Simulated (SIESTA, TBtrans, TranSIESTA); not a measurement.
# Green-function transport: 1 layer of Al in Au(111), on the host's in-plane sites, first of a series, part 4 of 4

Aim: the trend of the conductance over a series that starts from 1 layer of Al in Au(111), on the host's in-plane sites. The current runs along the third cell vector; the first and last atoms are layers of the leads.

SIESTA 5.4.2, TranSIESTA 5.4.2 and TBtrans 5.4.2; PBE, numerical atomic orbitals (DZP), PseudoDojo norm-conserving files converted to PSML; Green functions with half-infinite leads (the session's first sound run).

So far, transmission at the Fermi level: step 4 (transmission at zero bias, 15 atoms, case layers 1) 0.709; step 6 (2 layers of Al in Au(111), on the host's in-plane sites, case …) 0.705; step 8 (3 layers of Al in Au(111), on the host's in-plane sites, case …) 0.722; step 10 (18 atoms, case layers 4) 0.687; step 12 (18 atoms, case layers 5) 0.668.

## (14) Transmission at zero bias, 18 atoms, case layers 6

This step: PBE, numerical atomic orbitals (DZP), PseudoDojo norm-conserving files converted to PSML; open system by non-equilibrium Green functions (TBtrans 5.4.2).

Input file TBT.fdf:

```
TS.Voltage 0 eV
%block TBT.k
  18 0 0 0.0
  0 18 0 0.0
  0 0 1 0.0
%endblock TBT.k
%block TBT.Contour.line
  from -1.02 eV to 1.02 eV
  delta 0.04 eV
  method mid-rule
%endblock TBT.Contour.line
TBT.T.Bulk true
TBT.DOS.Gf true
TBT.T.Eig 0
TBT.Elecs.Eta 0.0001 eV
%include DEV.fdf
```

Run with:

```console
$ OMP_NUM_THREADS=1 mpirun -n 4 tbtrans TBT.fdf > s5.tbt0.out
```

What it wrote:

```text
[set-up: chosen lines alone; mixer, timer, moment and ruler lines and repeats of a warning are left out throughout]
                           *  WELCOME TO TBtrans  *
reinit: Reading from file TBT.fdf
reinit: System Label: DEV
tbt: Number of transport k-points = 164
tbt: Electronic temperature (reference)             =  300.0000 K
tbt: No applied bias
tbt:           >> Electrodes <<
tbt: >> Left
tbt:   Chemical shift                               =    0.000000 eV
tbt:   Electronic temperature                       =  300.000000 K
[...]
tbt:   Electronic temperature                       =  300.000000 K
tbt:   Electrode self-energy imaginary Eta          =  0.1000E-03 eV
ts:              >> TBtrans contour <<
 Left principal cell is perfect!
 Right principal cell is perfect!
Region (12): [A]-device
  [ 4 -- 15 ]
  [ 1 -- 3 ]
  [ 4 -- 5 ]
  [ 16 -- 18 ]
  [ 14 -- 15 ]
Region (5): [TRI] device region
tbt: [memory] sum of electrode and sparse: 6.646 MB
tbt: Estimated file size of DEV.TBT.nc: 9.870 MB
[...]
Currents (ensure entire Fermi function window):
Left -> Right, V [V] / I [A]:  0.00000     V /  0.00000     A
Left -> Right, V [V] / P [W]:  0.00000     V /  0.00000     W
```

It took 59 s on 4 MPI ranks of Arm Neoverse V1, shared host; peak memory 0.21 GiB.

One spin. Transmission against energy, zero at the Fermi level:

```
energy (eV)  transmission
     -1.000         0.567
     -0.920         0.574
     -0.800         0.585
     -0.720         0.592
     -0.640         0.596
     -0.600         0.593
     -0.520         0.573
     -0.440         0.559
     -0.320         0.609
     -0.240         0.641
     -0.160         0.645
     -0.080         0.659
     -0.040         0.656
      0.000         0.652
      0.040         0.647
      0.160         0.641
      0.240         0.602
      0.320         0.602
      0.440         0.622
      0.520         0.618
      0.600         0.641
      0.720         0.654
      0.800         0.709
      0.880         0.729
      0.920         0.726
      1.000         0.691
```

The conductance is 0.651 G0, 8.1 % under that of the case layers 1. Per area that is a resistance of 0.00149 Ω µm², or 0.285 fΩ m² once the contact resistance of the lead's 0.8054 channels (thermal mean) is taken off.

## (15) Side by side

The series side by side:

```
    case  conductance (G₀)
layers 1            0.7086
layers 2            0.7046
layers 3            0.7217
layers 4            0.6869
layers 5            0.6648
layers 6            0.6515
```

The runs together. Table of transmission by energy, zero at the Fermi level:

```
energy (eV)  layers 1  layers 2  layers 3  layers 4  layers 5  layers 6
     -1.000     0.594     0.562     0.547     0.563     0.563     0.567
     -0.920     0.594     0.564     0.554     0.570     0.577     0.574
     -0.840     0.594     0.567     0.562     0.585     0.583     0.582
     -0.760     0.595     0.570     0.569     0.588     0.591     0.589
     -0.680     0.589     0.573     0.576     0.592     0.599     0.595
     -0.600     0.580     0.579     0.584     0.599     0.602     0.593
     -0.520     0.584     0.585     0.587     0.607     0.607     0.573
     -0.440     0.588     0.598     0.597     0.626     0.615     0.559
     -0.360     0.630     0.625     0.611     0.641     0.618     0.569
     -0.280     0.700     0.693     0.676     0.709     0.668     0.641
     -0.200     0.708     0.705     0.698     0.712     0.677     0.640
     -0.120     0.710     0.706     0.713     0.699     0.665     0.655
     -0.080     0.710     0.705     0.716     0.695     0.671     0.659
     -0.040     0.710     0.705     0.719     0.691     0.671     0.656
      0.000     0.709     0.705     0.722     0.687     0.668     0.652
      0.040     0.708     0.704     0.725     0.683     0.661     0.647
      0.120     0.706     0.703     0.729     0.673     0.638     0.646
      0.200     0.704     0.700     0.733     0.661     0.634     0.615
      0.280     0.701     0.696     0.734     0.659     0.632     0.600
      0.360     0.696     0.694     0.732     0.665     0.638     0.606
      0.440     0.688     0.688     0.728     0.666     0.650     0.622
      0.520     0.689     0.687     0.730     0.664     0.675     0.618
      0.600     0.716     0.720     0.746     0.678     0.676     0.641
      0.680     0.723     0.716     0.755     0.695     0.681     0.655
      0.760     0.741     0.722     0.768     0.669     0.691     0.674
      0.840     0.742     0.721     0.749     0.701     0.678     0.725
      0.920     0.740     0.717     0.741     0.717     0.693     0.726
      1.000     0.737     0.711     0.722     0.721     0.700     0.691
```

## (16) The series

This step: conductance over a series of junctions (SIESTA post-processed).

The members are gathered to read the trend.

Table of conductance by layers:

```
layers  conductance (G0 = 2e²/h, a cell)
  1.00                             0.709
  2.00                             0.705
  3.00                             0.722
  4.00                             0.687
  5.00                             0.665
  6.00                             0.651
```

## (17) What came out

```json
{
  "conductance, layers 1": "0.709 G₀",
  "conductance, layers 6": "0.651 G₀"
}
```

In words: The conductance goes from 0.709 to 0.651 G0 as the number of layers goes from 1 to 6; it stays within 3 % a step up to 3 and falls from there. In the case layers 1 the junction passes 88 % of what the lead's channels allow, close to ballistic. The geometry stands as built, unrelaxed; at zero bias the first case bears forces up to 0.64 eV/Å on atoms away from the electrode layers. The transverse mesh and the energy step were not refined, so the conductance is not shown to be converged. TranSIESTA warns that the electrodes have fewer than the 20 k-points along the current that it recommends. The film keeps the host's in-plane lattice and layer stacking, a strained phase that need not be stable. Spin-orbit coupling is left out. Of the session's 19 records, 5 are not shown: repeated electrode runs and relaxations, cycles of the same form as earlier ones, some side tests of settings, or summaries that rest on unsound runs.

[Logs are printed without paths, hosts, clocks, repeated set-up lines and the standing remarks that a program may print on its own settings, such as how far it seeks lower states.]

[Hosts, paths, dates, database ids (printed as entryN), source tags and the programs' standing remarks are cut or masked in the printed files.]

[The hand estimate by Mott's formula is printed only where it lies within 25 % of the full integral.]
